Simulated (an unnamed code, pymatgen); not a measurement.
# Powder pattern of Zn3WS4

Space group P-43m (no. 215), a = 5.4776 Å.

| site | atom | x | y | z |
| --- | --- | --- | --- | --- |
| 1a | W | 0 | 0 | 0 |
| 3c | Zn | 0 | 1/2 | 1/2 |
| 4e | S | 0.2455 | 0.2455 | 0.2455 |

The structure is made up (other elements in a known structure type) and was relaxed with DFT (PBE) in that symmetry; it need not be stable.

Give the powder pattern for neutrons of λ = 1.622 Å, 2θ from 5° to 70° (lines of intensity 0.5 or more; no thermal factor).

```tsv
2θ (°)	d (Å)	I	hkl
29.718	3.1625	92.0	111
34.449	2.7388	9.5	200
49.514	1.9366	100.0	220
58.819	1.6516	83.4	311
61.713	1.5812	4.8	222
```

The strongest lines are 220 at 49.51°, 111 at 29.72° and 311 at 58.82°. These are simulated lines (pymatgen; kinematic powder neutron diffraction, constant wavelength, bound coherent scattering lengths of natural elements, Lorentz factor 1/(sin² θ cos θ), nuclear scattering alone).

Intensity goes as |F|² × multiplicity × Lorentz factor, with F = Σ b exp(−B s²) × Σ exp 2πi(hx + ky + lz) over the elements, s = sin θ/λ (b in fm):

| hkl | s (Å⁻¹) | W: b·T × phase sum | Zn: b·T × phase sum | S: b·T × phase sum | abs F | m | L | I |
| --- | --- | --- | --- | --- | --- | --- | --- | --- |
| 220 | 0.258 | 4.86 × (1.00) | 5.68 × (3.00) | 2.85 × (3.99) | 33.3 | 12 | 6.3 | 100.0 |
| 200 | 0.183 | 4.86 × (1.00) | 5.68 × (3.00) | 2.85 × (-3.99) | 10.5 | 6 | 11.9 | 9.5 |
| 111 | 0.158 | 4.86 × (1.00) | 5.68 × (3.00) | 2.85 × (0.00-4.00i) | 24.7 | 8 | 15.7 | 92.0 |

For 220, |F| is 100 % of what all atoms in phase would give; for 200 it is 32 %.

Wall times of the underlying runs (Zn3WS4), all on 4 threads of Arm Neoverse V1, shared host:

| program | run | level | atoms | k-mesh | cutoff | wall time |
| --- | --- | --- | --- | --- | --- | --- |
| pymatgen | neutron powder pattern | – | – | – | – | 1.4 s |
| unnamed code | cell relaxation | PBE | 8 | 5×5×5 | 420 eV | 13 s |

[Logs are printed without paths, hosts, clocks, repeated set-up lines and the standing remarks that a program may print on its own settings, such as how far it seeks lower states.]

[A formula made up here can match a known compound.]
